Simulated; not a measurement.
# λ, α²F and ρ(T) of B2Ru (Pmmn), part 2 of 3

How good a conductor is B2Ru (Pmmn) when only phonons scatter, and how much computing does the answer need?

DFT PBEsol, scalar-relativistic, plane waves, PAW; PAW set soft_1.

So far. Step 2 (Relaxing cell and atoms): The largest force is now 4.5e-4 eV/Å and the largest stress component 0.020 GPa. Step 3 (Tight relaxation): The largest force is now 7.0e-5 eV/Å and the largest stress component 0.0026 GPa, small enough for phonons. The relaxed cell has a, b, c = 2.851, 4.625, 4.024 Å (conventional setting).

### 4. Resistivity: q 3×2×2, k 9×6×8, scattering 16×8×12

Phonons, couplings and the Boltzmann equation in one run.

input.yaml reads:

```yaml
crystal:
  lattice:
    - [2.8505843836, 0.0, 0.0]
    - [0.0, 4.624694523, 0.0]
    - [0.0, 0.0, 4.0242994684]
  atoms:
    - { symbol: B, position: [0.0, 0.8040083405, 0.3624652217] }
    - { symbol: B, position: [0.0, 0.1959916595, 0.3624652217] }
    - { symbol: B, position: [0.5, 0.3040083405, 0.6375347783] }
    - { symbol: B, position: [0.5, 0.6959916595, 0.6375347783] }
    - { symbol: Ru, position: [0.0, 0.0, 0.8484987943] }
    - { symbol: Ru, position: [0.5, 0.5, 0.1515012057] }
kpoints:
  mp_grid: { grid: [9, 6, 8] }
hamiltonian:
  xc: pbesol
  pseudopotentials: { kind: paw, paw: { folder: soft_1 }, xc_functional: pbe }
scf:
  occupations: { method: methfessel_paxton, width: 0.2 }
output:
  eigenvalues: true
phonons:
  method: dfpt
  qmesh: [3, 2, 2]
  temperatures: { t_max: 1000, t_step: 50 }
  qpath:
    path:
      - [[0.0, 0.0, 0.0], [0.5, 0.0, 0.0], [0.5, 0.5, 0.0], [0.0, 0.5, 0.0], [0.0, 0.0, 0.0], [0.0, 0.0, 0.5], [0.5, 0.0, 0.5], [0.5, 0.5, 0.5], [0.0, 0.5, 0.5], [0.0, 0.0, 0.5]]
      - [[0.5, 0.0, 0.0], [0.5, 0.0, 0.5]]
    npoints: 6
  electrical_resistivity:
    mesh: [16, 8, 12]
    temperatures: [20.0, 50.0, 80.0, 100.0, 150.0, 200.0, 273.0, 300.0, 400.0, 500.0, 600.0, 800.0]
  superconductivity: { mesh: [16, 8, 12] }
```

Launch:

```console
$ dft run input.yaml --threads 16 --pin off --max-ram 92160MiB --backend cuda --events-out ev --progress --plain --runs-dir out --max-vram 78GiB
```

Numbers of over 12 decimals in the logs are rounded to 6 here.

The program printed:

```text
Warning: phonons: the dynamical matrix that this run interpolates holds no multipole term above the dipole-dipole one, and a site of this crystal is no centre of inversion, so its interpolated transverse optical and acoustic branches and sound speeds can stay off near Gamma, and the density of states and the thermodynamics with them. What a run solves at a wave vector of phonons.qpoints, Gamma apart, where the deck admits one, is free of this, and under fd what a larger phonons.supercell samples
[...]
Crystal: 6 atoms, lattice volume = 53.053 Å³
Basis set: ecut = 420 eV, 1043 PW (Γ), exchange–correlation on 40×64×54 points (8 copies of the dense FFT grid, shifted against one another)
Bands: 28, of which v1, the nominal top of the filled ones, is band 22 counted from 1 (21 counted from 0)
Symmetry: 8 space group operations
k-points: 100 of 432
[...]
SCF iter   1: F=—  HF=-12252.543147 eV  |F-HF|=—  |Δ(HF+E_count)|=         —  Δρ=2.01e-1  dr2=3.53e1  ethr=3.10e-3  ⟨swp⟩=5.0  Hψ=11086  notcnv=0
[...]
SCF iter   2: F=—  HF=-12247.284878 eV  |F-HF|=—  |Δ(HF+E_count)|=    5.26e0  S|Δr|=    0.00e0  Δρ=9.59e-2  dr2=8.55e0  ethr=3.10e-3  ⟨swp⟩=2.7  Hψ=6375  notcnv=0
[...]
SCF iter  11: F=-12245.683323 eV  HF=-12245.683323 eV  |F-HF|=1.82e-12  |Δ(HF+E_count)|=  1.82e-12  S|Δr|=    0.00e0  Δρ=5.75e-8  dr2=1.63e-12  ethr=1.00e-12  ⟨swp⟩=5.0  Hψ=11403  notcnv=0
SCF 1 converged in 11 iterations: F = -12245.683323 eV  dr2 = 1.63e-12
[...]
SCF iter   1: F=—  HF=-12245.683215 eV  |F-HF|=—  |Δ(HF+E_count)|=         —  Δρ=6.33e-7  dr2=1.71e-10  ethr=9.04e-8  ⟨swp⟩=3.7  Hψ=19139  notcnv=0
eigensolver tolerance schedule: the retry pair's looser diagonalisation over-reported the residual by 232609.42 of it (diagonalisation noise at an unbounded share of the residual, at the tolerance the schedule requests for it); recorded, not acted on — ethr = c·dr2/N_el stays at c = 1.0e-1
[...]
SCF iter   2: F=—  HF=-12245.683323 eV  |F-HF|=—  |Δ(HF+E_count)|=   1.08e-4  S|Δr|=    0.00e0  Δρ=2.76e-7  dr2=3.01e-11  ethr=1.00e-12  ⟨swp⟩=3.8  Hψ=8023  notcnv=0
[...]
SCF 2 converged in 4 iterations: F = -12245.683323 eV  dr2 = 2.01e-12
[...]
SCF 3 converged in 11 iterations: F = -12245.683323 eV  dr2 = 1.58e-12
[...]
SCF converged after 11 iterations
[...]
mean free path at 50 K (of a tensor a third of its trace): 496 nm by what each carries, 372 by the Fermi surface alone
  Hall coefficient in a weak field at 50 K (a third of the trace): 2.808e-10 m³/C (as a tensor it moves by 12.4 % between the two finest meshes); by each state's relaxation time: 2.890e-10 m³/C; by a constant relaxation time: 3.435e-10 m³/C
[...]
the resistivity times a path that all electrons share, by the Fermi surface of the deck's mesh alone (a third of the trace): 1.945e-15 Ω·m²
  not converged in the mesh (λ; λ_tr; the resistivity at 20 K by 85.78 %; the resistivity at 50 K by 149.26 %; the resistivity at 80 K by 134.49 %; the resistivity at 100 K by 128.76 %; the resistivity at 150 K by 124.74 %; the resistivity at 200 K by 124.01 %; the resistivity at 273 K by 123.35 %; the resistivity at 300 K by 122.91 %; the resistivity at 400 K by 120.72 %; the resistivity at 500 K by 118.05 %; the re [...]
  vibrations of 12 cells: unjudged by the run; compare a larger repeat
  the changes of the potential over all sites missed a rigid shift's by 0.00 % (the site terms' by 0.01 %)
  at the force constants' own smearing the fine mesh and the k-points of their solves give squared frequencies that differ by 6.0 % of the larger at the most, at (0, 0, 0)
--- Superconductivity: potentials and phonons of a 3×2×2 supercell ---
           mesh         λ    ħω_log (meV)  μ* declared at (meV)
        16×8×12    0.3890          30.370               44.336
          8×4×6    0.3552          30.382               44.443
  λ by the species' shares of the modes' patterns: B 0.1092, Ru 0.2798
  with the Fermi level up to 104.2 meV (the hardest mode) off, states and modes as they are: density of states 0.5297 to 0.7380 /eV of one spin and cell, λ 0.3157 to 0.4668
  transition temperature on the deck's mesh (K), isotropic and anisotropic, restricted to the Fermi surface (FSR) and over the full bandwidth (FBW), and the last with the density of states resolved in a narrower window:
        μ*   McMillan   Allen–Dynes      iso. FSR      iso. FBW    aniso. FSR    aniso. FBW  narrow window
      0.08      2.007         2.043         1.758         1.778         2.693         2.705          2.696
      0.10      1.258         1.278         1.074         1.095         1.848         1.872          1.855
      0.12      0.716         0.726         0.604         0.627         1.217         1.249          1.228
      0.13      0.515         0.523         0.436         0.458         0.971         1.005          0.984
      0.14      0.358         0.362         0.306         0.327         0.766         0.801          0.779
      0.16      0.149         0.151         0.135         0.152         0.458         0.493          0.472
      0.20      0.010         0.010    none_found    none_found         0.139         0.164          0.150
  none_found: no transition down to 0.1 K
  isotope coefficients −∂ln Tc/∂ln M under μ* = 0.13, the force constants as they are, of the isotropic transitions restricted to the Fermi surface and over the full bandwidth: B -0.118 and -0.121, Ru 0.331 and 0.333
  gaps at the Fermi level over the full bandwidth under μ* = 0.1, 0.468 K: 0.031 to 0.430 meV
[...]
not converged in the mesh (λ, the transition temperature): between neighbouring meshes, the two finest first, λ moves by 8.70 % and the anisotropic transition temperature over the full bandwidth at μ* = 0.13 by 44.11 %; converged means that the two finest part by at most 2.00 % and 5.00 %
  vibrations of 12 cells: unjudged by the run; compare a larger repeat
[...]
```

It took 78 s on 1 × NVIDIA GB200 with 16 threads of Arm Neoverse V2, shared host; peak memory 3 GiB; 9.7 min of CPU time.

This step gave:

| Item | Value |
| --- | --- |
| zero-point energy | 0.5341 eV/cell |
| share of imaginary modes in the plain interpolation between solved wavevectors | 0 |
| highest frequency, solved or plainly interpolated | 840.5 cm⁻¹ |
| Debye temperature (second moment) | 974 K |
| resistivity at 300 K | 30.26 μΩ cm, mean of the axes |
| coupling constant λ | 0.389 |
| density of states at the Fermi level | 0.6052 states/eV a spin and cell |
| log mean phonon energy ħω_log | 30.37 meV |
| transport coupling constant λ_tr | 0.3384, 0.4555, 0.4341 (xx, yy, zz) |
| Drude plasma energy | 3.388, 3.794, 3.432 eV (xx, yy, zz) |
| resistivity times mean free path | 22.28, 15.73, 20.33 × 10⁻¹⁶ Ω m² (xx, yy, zz) |
| second-moment phonon energy ħω₂ | 44.34 meV |

The Eliashberg function α²F has structure finer than the step of the table below, so its rows give means over 5 meV, whole bins alone (the curve runs from 0.407 to 104 meV). Peaks (meV: height): α²F 25.6: 0.251, 27.3: 0.240, 33.0: 0.214, 66.4: 0.105, 83.5: 0.343, 85.1: 0.388, 89.2: 0.167; α²F tr 24.0: 0.294, 25.6: 0.282, 27.3: 0.242, 33.0: 0.228, 66.4: 0.0888, 76.9: 0.0615, 85.1: 0.315.

Eliashberg function α²F against phonon energy; means over each step:

```csv
phonon energy (meV),α²F,α²F tr
5,9.8e-4,5.8e-4
10,0.0117,0.0129
15,0.0480,0.0568
20,0.175,0.207
25,0.221,0.253
30,0.156,0.150
35,0.0665,0.0705
40,0,0
45,0,0
50,0.00202,0.00281
55,0.0488,0.0408
60,0.0457,0.0351
65,0.0641,0.0494
70,0.0330,0.0300
75,0.0533,0.0536
80,0.0617,0.0583
85,0.285,0.246
90,0.115,0.0926
95,0.0314,0.0287
100,0.0118,0.0132
```

Resistivity, by row:

```csv
T (K),ρ_xx (μΩ cm),ρ_yy,ρ_zz,"ρ by Ziman's lowest order, mean","ρ by relaxation times, mean",within 2 % of the coarser mesh
20,0.005208,0.004114,0.004373,0.0139,0.007586,no
50,0.5767,0.485,0.5001,0.9356,0.5615,no
80,2.799,2.713,2.707,3.706,2.669,no
100,4.862,4.954,4.974,6.055,4.663,no
150,10.44,11.15,11.74,12.47,10.28,no
200,15.98,17.34,19.1,19.21,16.17,no
273,23.86,26.27,30.33,29.33,24.91,no
300,26.71,29.53,34.53,33.1,28.15,no
400,36.95,41.34,50.02,47.02,39.97,no
500,46.78,52.76,65.19,60.84,51.47,no
600,56.29,63.85,80.03,74.64,62.69,no
800,74.52,85.41,108.8,102.5,84.44,no
```

By its own test the run is not converged in the mesh. λ = 0.389 and 30.3 μΩ cm at 300 K. The run's own test puts 123 % between its two finest meshes on the component of the resistivity at 300 K that moves most, so it is not converged. By the run's own test λ moves by 9 % between its two finest scattering meshes.

(Part 2 of 3 ends here.)

[Logs are printed without paths, hosts, clocks, repeated set-up lines and the standing remarks that a program may print on its own settings, such as how far it seeks lower states.]

[Hosts, paths, dates, database ids (printed as entryN), source tags and the programs' standing remarks are cut or masked in the printed files.]
